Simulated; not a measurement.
# Structural relaxation of a frame of liquid K2CO3 from 1100 K (108 atoms), part 2 of 3

Aim: bring a frame of liquid K2CO3 from 1100 K (108 atoms) to a nearby minimum of the energy and see what moves.

Kohn-Sham DFT, LDA, PAW (set soft_2), plane waves.

The cell: 18 C, 54 O and 36 K. The network of bonds at the start is that of the classical potential that made the cell. Sampling is at Γ alone, for a cell whose shortest periodic width is 13 Å.

So far. Step 2 (Single point at the start): The r.m.s. force component of 2.2 eV/Å and the pressure of 1.4 GPa set the starting point.

### Step 3. Relaxation

With the cell held, the atoms are moved downhill towards a nearby minimum.

The input, input.yaml:

```yaml
crystal:
  lattice:
    - [12.89176, 0.0, 0.0]
    - [0.0, 12.89176, 0.0]
    - [0.0, 0.0, 12.89176]
  atoms:
    [... the 108 atom lines of step 2 ...]
kpoints:
  mp_grid: { grid: [1, 1, 1] }
hamiltonian:
  xc: lda
scf:
  occupations: { method: fixed }
output:
  forces: true
relax:
  f_tol: 0.03
  max_steps: 200
```

Run with:

```
$ dft run input.yaml --threads 4 --pin off --max-ram 8192MiB --backend cpu --events-out ev --progress --plain --runs-dir out
```

Numbers of over 12 decimals in the logs are rounded to 6 here.

The program printed:

```text
[...]
Crystal: 108 atoms, lattice volume = 2142.578 Å³
Basis set: ecut = 420 eV, 41923 PW (Γ)
Bands: 468, of which v1, the nominal top of the filled ones, is band 360 counted from 1 (359 counted from 0)
Symmetry: 1 space group operations
[...]
k-points: 1
[...]
SCF iter   1: F=—  HF=-88254.338699 eV  |F-HF|=—  |Δ(HF+E_count)|=         —  Δρ=9.46e-3  dr2=1.71e0  ethr=1.77e-3  ⟨swp⟩=6.0  Hψ=1480  notcnv=0  defer=104
[...]
SCF iter   8: F=-88253.848750 eV  HF=-88253.848750 eV  |F-HF|=3.34e-7  |Δ(HF+E_count)|=   2.07e-6  Δρ=2.17e-5  dr2=1.06e-5  ethr=3.13e-9  ⟨swp⟩=5.0  Hψ=1428  notcnv=0
SCF 1 converged in 8 iterations: F = -88253.848750 eV  dr2 = 1.06e-5
[...]
relax step   1: F+E_penalty+E_count = -88253.84875041 eV  Δ(F+E_penalty+E_count) = +0.000e0 eV  max|allowed force component| = 8.057e0 eV/Å  Δτ_max = 0.0000 Å  (8 SCF iters, dr2 threshold 2.25e-5 eV, accepted)
[...]
relax step   2: F+E_penalty+E_count = -88262.12511903 eV  Δ(F+E_penalty+E_count) = -8.276e0 eV  max|allowed force component| = 4.773e0 eV/Å  Δτ_max = 0.1950 Å  (7 SCF iters, dr2 threshold 1.00e-4 eV, accepted)
[...]
relax step   3: F+E_penalty+E_count = -88266.41639652 eV  Δ(F+E_penalty+E_count) = -4.291e0 eV  max|allowed force component| = 1.929e0 eV/Å  Δτ_max = 0.1948 Å  (8 SCF iters, dr2 threshold 1.00e-4 eV, accepted)
relax step   4: F+E_penalty+E_count = -88268.42840998 eV  Δ(F+E_penalty+E_count) = -2.012e0 eV  max|allowed force component| = 1.698e0 eV/Å  Δτ_max = 0.1955 Å  (7 SCF iters, dr2 threshold 1.00e-4 eV, accepted)
relax step   5: F+E_penalty+E_count = -88269.76150452 eV  Δ(F+E_penalty+E_count) = -1.333e0 eV  max|allowed force component| = 1.406e0 eV/Å  Δτ_max = 0.1946 Å  (7 SCF iters, dr2 threshold 1.00e-4 eV, accepted)
relax step   6: F+E_penalty+E_count = -88270.72359486 eV  Δ(F+E_penalty+E_count) = -9.621e-1 eV  max|allowed force component| = 9.146e-1 eV/Å  Δτ_max = 0.1958 Å  (7 SCF iters, dr2 threshold 1.00e-4 eV, accepted)
relax step   7: F+E_penalty+E_count = -88271.36432318 eV  Δ(F+E_penalty+E_count) = -6.407e-1 eV  max|allowed force component| = 7.593e-1 eV/Å  Δτ_max = 0.1950 Å  (7 SCF iters, dr2 threshold 1.00e-4 eV, accepted)
relax step   8: F+E_penalty+E_count = -88271.83008922 eV  Δ(F+E_penalty+E_count) = -4.658e-1 eV  max|allowed force component| = 5.628e-1 eV/Å  Δτ_max = 0.1937 Å  (7 SCF iters, dr2 threshold 1.00e-4 eV, accepted)
relax step   9: F+E_penalty+E_count = -88272.18812837 eV  Δ(F+E_penalty+E_count) = -3.580e-1 eV  max|allowed force component| = 5.954e-1 eV/Å  Δτ_max = 0.1940 Å  (6 SCF iters, dr2 threshold 1.00e-4 eV, accepted)
relax step  10: F+E_penalty+E_count = -88272.48223937 eV  Δ(F+E_penalty+E_count) = -2.941e-1 eV  max|allowed force component| = 7.586e-1 eV/Å  Δτ_max = 0.1965 Å  (6 SCF iters, dr2 threshold 1.00e-4 eV, accepted)
relax step  11: F+E_penalty+E_count = -88272.75252782 eV  Δ(F+E_penalty+E_count) = -2.703e-1 eV  max|allowed force component| = 1.269e0 eV/Å  Δτ_max = 0.1943 Å  (7 SCF iters, dr2 threshold 1.00e-4 eV, accepted)
relax step  12: F+E_penalty+E_count = -88273.10302675 eV  Δ(F+E_penalty+E_count) = -3.505e-1 eV  max|allowed force component| = 8.967e-1 eV/Å  Δτ_max = 0.2000 Å  (7 SCF iters, dr2 threshold 1.00e-4 eV, accepted)
relax step  13: F+E_penalty+E_count = -88273.41584117 eV  Δ(F+E_penalty+E_count) = -3.128e-1 eV  max|allowed force component| = 6.977e-1 eV/Å  Δτ_max = 0.1922 Å  (7 SCF iters, dr2 threshold 1.00e-4 eV, accepted)
relax step  14: F+E_penalty+E_count = -88273.63935935 eV  Δ(F+E_penalty+E_count) = -2.235e-1 eV  max|allowed force component| = 5.509e-1 eV/Å  Δτ_max = 0.2000 Å  (7 SCF iters, dr2 threshold 1.00e-4 eV, accepted)
relax step  15: F+E_penalty+E_count = -88273.87226790 eV  Δ(F+E_penalty+E_count) = -2.329e-1 eV  max|allowed force component| = 4.893e-1 eV/Å  Δτ_max = 0.1974 Å  (7 SCF iters, dr2 threshold 1.00e-4 eV, accepted)
relax step  16: F+E_penalty+E_count = -88273.97562854 eV  Δ(F+E_penalty+E_count) = -1.034e-1 eV  max|allowed force component| = 9.654e-1 eV/Å  Δτ_max = 0.1972 Å  (7 SCF iters, dr2 threshold 1.00e-4 eV, accepted)
relax step  17: F+E_penalty+E_count = -88274.28174224 eV  Δ(F+E_penalty+E_count) = -3.061e-1 eV  max|allowed force component| = 3.718e-1 eV/Å  Δτ_max = 0.2000 Å  (7 SCF iters, dr2 threshold 1.00e-4 eV, accepted)
relax step  18: F+E_penalty+E_count = -88274.42934006 eV  Δ(F+E_penalty+E_count) = -1.476e-1 eV  max|allowed force component| = 7.287e-1 eV/Å  Δτ_max = 0.1952 Å  (7 SCF iters, dr2 threshold 2.05e-5 eV, accepted)
relax step  19: F+E_penalty+E_count = -88274.60262429 eV  Δ(F+E_penalty+E_count) = -1.733e-1 eV  max|allowed force component| = 2.359e-1 eV/Å  Δτ_max = 0.2000 Å  (7 SCF iters, dr2 threshold 7.88e-5 eV, accepted)
relax step  20: F+E_penalty+E_count = -88274.67352041 eV  Δ(F+E_penalty+E_count) = -7.090e-2 eV  max|allowed force component| = 4.796e-1 eV/Å  Δτ_max = 0.1928 Å  (8 SCF iters, dr2 threshold 5.83e-6 eV, accepted)
relax step  21: F+E_penalty+E_count = -88274.71363928 eV  Δ(F+E_penalty+E_count) = -4.012e-2 eV  max|allowed force component| = 7.255e-1 eV/Å  Δτ_max = 0.1864 Å  (7 SCF iters, dr2 threshold 2.41e-5 eV, accepted)
relax step  22: F+E_penalty+E_count = -88274.79862923 eV  Δ(F+E_penalty+E_count) = -8.499e-2 eV  max|allowed force component| = 2.656e-1 eV/Å  Δτ_max = 0.2000 Å  (7 SCF iters, dr2 threshold 1.00e-4 eV, accepted)
relax step  23: F+E_penalty+E_count = -88274.84862527 eV  Δ(F+E_penalty+E_count) = -5.000e-2 eV  max|allowed force component| = 1.961e-1 eV/Å  Δτ_max = 0.2000 Å  (7 SCF iters, dr2 threshold 9.46e-6 eV, accepted)
relax step  24: F+E_penalty+E_count = -88274.87715636 eV  Δ(F+E_penalty+E_count) = -2.853e-2 eV  max|allowed force component| = 7.164e-1 eV/Å  Δτ_max = 0.1938 Å  (7 SCF iters, dr2 threshold 5.16e-6 eV, accepted)
relax step  25: F+E_penalty+E_count = -88274.87540940 eV  Δ(F+E_penalty+E_count) = +1.747e-3 eV  max|allowed force component| = 7.699e-1 eV/Å  Δτ_max = 0.1177 Å  (5 SCF iters, dr2 threshold 1.00e-4 eV, rejected (line search))
relax step  26: F+E_penalty+E_count = -88274.90232372 eV  Δ(F+E_penalty+E_count) = -2.517e-2 eV  max|allowed force component| = 4.056e-1 eV/Å  Δτ_max = 0.0577 Å  (9 SCF iters, accepted)
[...]
relax step  30: F+E_penalty+E_count = -88274.96806304 eV  Δ(F+E_penalty+E_count) = -1.169e-2 eV  max|allowed force component| = 8.500e-2 eV/Å  Δτ_max = 0.0739 Å  (8 SCF iters, accepted)
relax step  31: F+E_penalty+E_count = -88274.95995159 eV  Δ(F+E_penalty+E_count) = +8.111e-3 eV  max|allowed force component| = 5.514e-1 eV/Å  Δτ_max = 0.1892 Å  (10 SCF iters, rejected (line search))
relax step  32: F+E_penalty+E_count = -88274.97877077 eV  Δ(F+E_penalty+E_count) = -1.071e-2 eV  max|allowed force component| = 8.351e-2 eV/Å  Δτ_max = 0.0946 Å  (9 SCF iters, accepted)
[...]
relax step  37: F+E_penalty+E_count = -88275.01129169 eV  Δ(F+E_penalty+E_count) = -6.113e-3 eV  max|allowed force component| = 3.057e-1 eV/Å  Δτ_max = 0.0288 Å  (5 SCF iters, dr2 threshold 4.08e-5 eV, accepted)
relax step  38: F+E_penalty+E_count = -88275.01310238 eV  Δ(F+E_penalty+E_count) = -1.811e-3 eV  max|allowed force component| = 1.171e-1 eV/Å  Δτ_max = 0.2000 Å  (7 SCF iters, dr2 threshold 3.97e-5 eV, accepted)
relax step  39: F+E_penalty+E_count = -88275.02452020 eV  Δ(F+E_penalty+E_count) = -1.142e-2 eV  max|allowed force component| = 1.141e-1 eV/Å  Δτ_max = 0.0656 Å  (7 SCF iters, dr2 threshold 2.01e-6 eV, accepted)
relax step  40: F+E_penalty+E_count = -88275.02892661 eV  Δ(F+E_penalty+E_count) = -4.406e-3 eV  max|allowed force component| = 6.087e-2 eV/Å  Δτ_max = 0.0847 Å  (7 SCF iters, dr2 threshold 1.91e-6 eV, accepted)
relax step  41: F+E_penalty+E_count = -88275.03029142 eV  Δ(F+E_penalty+E_count) = -1.365e-3 eV  max|allowed force component| = 1.136e-1 eV/Å  Δτ_max = 0.0291 Å  (7 SCF iters, dr2 threshold 1.05e-6 eV, accepted)
relax step  42: F+E_penalty+E_count = -88275.03216524 eV  Δ(F+E_penalty+E_count) = -1.874e-3 eV  max|allowed force component| = 3.174e-2 eV/Å  Δτ_max = 0.0457 Å  (7 SCF iters, dr2 threshold 3.68e-6 eV, accepted)
relax step  43: F+E_penalty+E_count = -88275.03304564 eV  Δ(F+E_penalty+E_count) = -8.804e-4 eV  max|allowed force component| = 6.424e-2 eV/Å  Δτ_max = 0.0328 Å  (8 SCF iters, accepted)
relax step  44: F+E_penalty+E_count = -88275.03351883 eV  Δ(F+E_penalty+E_count) = -4.732e-4 eV  max|allowed force component| = 7.032e-2 eV/Å  Δτ_max = 0.0202 Å  (7 SCF iters, accepted)
relax step  45: F+E_penalty+E_count = -88275.03394999 eV  Δ(F+E_penalty+E_count) = -4.312e-4 eV  max|allowed force component| = 5.126e-2 eV/Å  Δτ_max = 0.0111 Å  (5 SCF iters, dr2 threshold 4.94e-6 eV, accepted)
relax step  46: F+E_penalty+E_count = -88275.03435327 eV  Δ(F+E_penalty+E_count) = -4.033e-4 eV  max|allowed force component| = 2.222e-2 eV/Å  Δτ_max = 0.0201 Å  (7 SCF iters, dr2 threshold 1.40e-6 eV, accepted)
[...]
relax step  47: F+E_penalty+E_count = -88275.03435329 eV  Δ(F+E_penalty+E_count) = -1.570e-8 eV  max|allowed force component| = 2.220e-2 eV/Å  Δτ_max = 0.0000 Å  (2 SCF iters, accepted)
SCF converged after 2 iterations
Free energy (F): -88275.034353 eV
[...]
Internal energy: -88275.034353 eV  (E = F + TS)
E sigma→0 (E₀):  -88275.034353 eV
Fermi energy:    2.211900 eV
[...]
--- Forces (eV/Å), atoms counted from 1 ---
  atom   1  C      0.01878546    -0.01884592     0.00368113
  atom   2  O     -0.00109264    -0.00152186     0.00161743
  atom   3  O     -0.01822525     0.00446091    -0.00662156
  atom   4  O     -0.00029332     0.01438500    -0.00220595
  atom   5  C     -0.00237173     0.00303934    -0.01059089
  atom   6  O      0.00117540    -0.00257746     0.00062886
  atom   7  O      0.00228197     0.00295955     0.00817371
  atom   8  O      0.00024466    -0.00452317     0.00291598
  atom   9  C     -0.00169635    -0.00153323    -0.00764234
  atom  10  O      0.00112377    -0.00159617     0.00350997
  atom  11  O     -0.00021537     0.00089517    -0.00008012
  atom  12  O      0.00142259    -0.00088703     0.00346065
  atom  13  C      0.00116157     0.00345561     0.00032761
  atom  14  O      0.00149099    -0.00078052     0.00013521
[...]
atom 107  K     -0.00067933     0.00156012    -0.00025127
  atom 108  K      0.00039408    -0.00161900    -0.00321039
  max |Σ_I F_I| component: 1.74e-4 eV/Å
--- Relaxed structure (47 steps of the walk, 45 accepted, 0 SCFs on fresh bases) ---
  F+E_penalty+E_count = -88275.03435329 eV   max|allowed force component| = 2.220e-2 eV/Å
  atoms:
    - { symbol: C, position: [0.249882, 0.387550, 0.685592] }
    - { symbol: O, position: [0.158830, 0.359963, 0.655354] }
    - { symbol: O, position: [0.315305, 0.318980, 0.717155] }
    - { symbol: O, position: [0.277615, 0.484542, 0.682888] }
[...]
- { symbol: K, position: [0.194738, 0.215387, 0.852745] }
```

It took 18 min on 4 threads of AMD EPYC 7R43, shared host; peak memory 2.4 GiB; 68 min of CPU time.

Relaxation path (22 of 47):

| step | energy less that of the first step (eV) | largest force component (eV/Å) |
| --- | --- | --- |
| 1 | 0.0000 | 8.0572 |
| 3 | -12.5676 | 1.9290 |
| 5 | -15.9128 | 1.4062 |
| 8 | -17.9813 | 0.5628 |
| 10 | -18.6335 | 0.7586 |
| 12 | -19.2543 | 0.8967 |
| 14 | -19.7906 | 0.5509 |
| 16 | -20.1269 | 0.9655 |
| 19 | -20.7539 | 0.2359 |
| 21 | -20.8649 | 0.7255 |
| 23 | -20.9999 | 0.1961 |
| 25 | -21.0267 | 0.7699 |
| 27 | -21.0763 | 0.1664 |
| 29 | -21.1076 | 0.0744 |
| 32 | -21.1300 | 0.0835 |
| 34 | -21.1360 | 0.2100 |
| 36 | -21.1564 | 0.4688 |
| 38 | -21.1644 | 0.1171 |
| 40 | -21.1802 | 0.0609 |
| 43 | -21.1843 | 0.0642 |
| 45 | -21.1852 | 0.0513 |
| 47 | -21.1856 | 0.0222 |

Relaxation steps 25, 31 were tried and not accepted.

The atoms that moved most (Å):

```csv
atom,dx,dy,dz,length
K91,-1.692,-0.290,0.475,1.781
K101,1.047,0.749,-1.185,1.749
O27,1.490,-0.411,0.547,1.640
K93,0.309,0.726,-1.400,1.606
O35,0.116,-1.263,0.978,1.602
O47,1.021,-0.519,-1.041,1.548
O32,-0.120,0.669,1.380,1.538
K88,0.191,1.286,-0.668,1.462
```

The relaxation changed the energy by -196 meV/atom, and atoms moved by 0.90 Å r.m.s., 1.8 Å at most.

### Step 4. Distances and neighbours after relaxation

Bonds before and after, by the cutoffs listed below:

```csv
pair,bonds before,bonds after,mean before (Å),mean after (Å),spread before (Å),spread after (Å)
O-K,193,204,2.887,2.752,0.229,0.163
O-C,54,54,1.262,1.291,0.052,0.005
```

Density 1.93 g/cm³, 19.84 Å³ an atom.

Pair distribution functions g(r), in bins of 0.2 Å:

```
r (Å)  total   O-O   O-K    O-C   K-K   K-C   C-C
 1.20   4.58  0.00  0.00  27.50  0.00  0.00  0.00
 1.40   0.25  0.00  0.00   1.50  0.00  0.00  0.00
 1.60   0.00  0.00  0.00   0.00  0.00  0.00  0.00
 1.80   0.00  0.00  0.00   0.00  0.00  0.00  0.00
 2.00   0.00  0.00  0.00   0.00  0.00  0.00  0.00
 2.20   1.59  6.35  0.00   0.00  0.00  0.00  0.00
 2.40   0.07  0.00  0.21   0.00  0.00  0.00  0.00
 2.60   1.92  0.00  5.79   0.00  0.00  0.00  0.00
 2.80   1.42  0.00  4.25   0.00  0.00  0.00  0.00
 3.00   1.11  0.00  1.24   0.00  0.00  6.25  0.00
 3.20   0.72  0.40  0.40   0.17  0.51  3.66  0.00
 3.40   0.55  0.46  0.26   0.15  1.57  1.36  0.00
 3.60   0.79  1.07  0.37   0.40  1.72  1.23  0.00
 3.80   1.02  1.17  0.40   0.43  1.94  2.74  0.35
 4.00   0.91  0.80  0.82   0.65  1.81  1.08  0.33
 4.20   1.00  1.15  1.21   0.89  1.05  0.22  0.57
 4.40   1.14  0.99  1.43   1.53  0.82  0.20  1.62
 4.60   1.02  0.96  1.15   1.60  0.87  0.18  0.49
 4.80   1.03  1.21  0.67   1.71  1.38  0.40  0.92
 5.00   0.89  1.35  0.54   1.27  0.94  0.21  1.07
 5.20   1.10  1.46  0.67   1.64  0.88  0.34  3.89
 5.40   0.94  1.08  0.74   1.18  1.08  0.45  2.00
 5.60   0.96  0.86  0.98   0.93  1.18  0.67  2.18
 5.80   1.10  1.11  1.11   1.38  0.78  0.94  1.09
 6.00   1.01  1.02  1.07   1.07  0.65  0.98  1.31
 6.20   0.97  0.96  0.94   1.02  0.75  1.30  0.55
```

Bonds by pair of elements; cutoffs follow the first minimum of g(r), held within bounds set by covalent radii, and pairs that aren't listed don't count as bonded:

```csv
pair A-B,cutoff (Å),bonds,mean length (Å),spread (Å),shortest (Å),B about A,A about B
O-K,3.33,204,2.75,0.163,2.45,3.78,5.67
O-C,1.73,54,1.29,0.005,1.28,1,3
```

How many atoms have how many bonded neighbours:

```csv
element,mean,3,4,5,6,7
C,3,18,0,0,0,0
K,5.67,0,2,11,20,3
O,4.78,0,17,32,5,0
```

Bond angles (no mean is given where the spread exceeds 20°):

```
angle  count  mean (°)  spread (°)
O-K-O    485         -           -
K-O-K    293         -           -
C-O-K    204         -           -
O-C-O     54       120         0.8
```

Bond length by coordination (bonds to H left out):

```csv
element,coordination,atoms,mean bond length (Å)
K,4,2,2.62
K,5,11,2.71
K,6,20,2.77
K,7,3,2.77
O,4,17,2.32
O,5,32,2.48
O,6,5,2.56
```

With the cutoffs above, all C atoms have 3, 56 % of K atoms have 6 and 59 % of O atoms have 5 bonded neighbours.

(Continued in part 3 of 3.)

[Logs are printed without paths, hosts, clocks, repeated set-up lines and the standing remarks that a program may print on its own settings, such as how far it seeks lower states.]

[Hosts, paths, dates, database ids (printed as entryN), source tags and the programs' standing remarks are cut or masked in the printed files.]
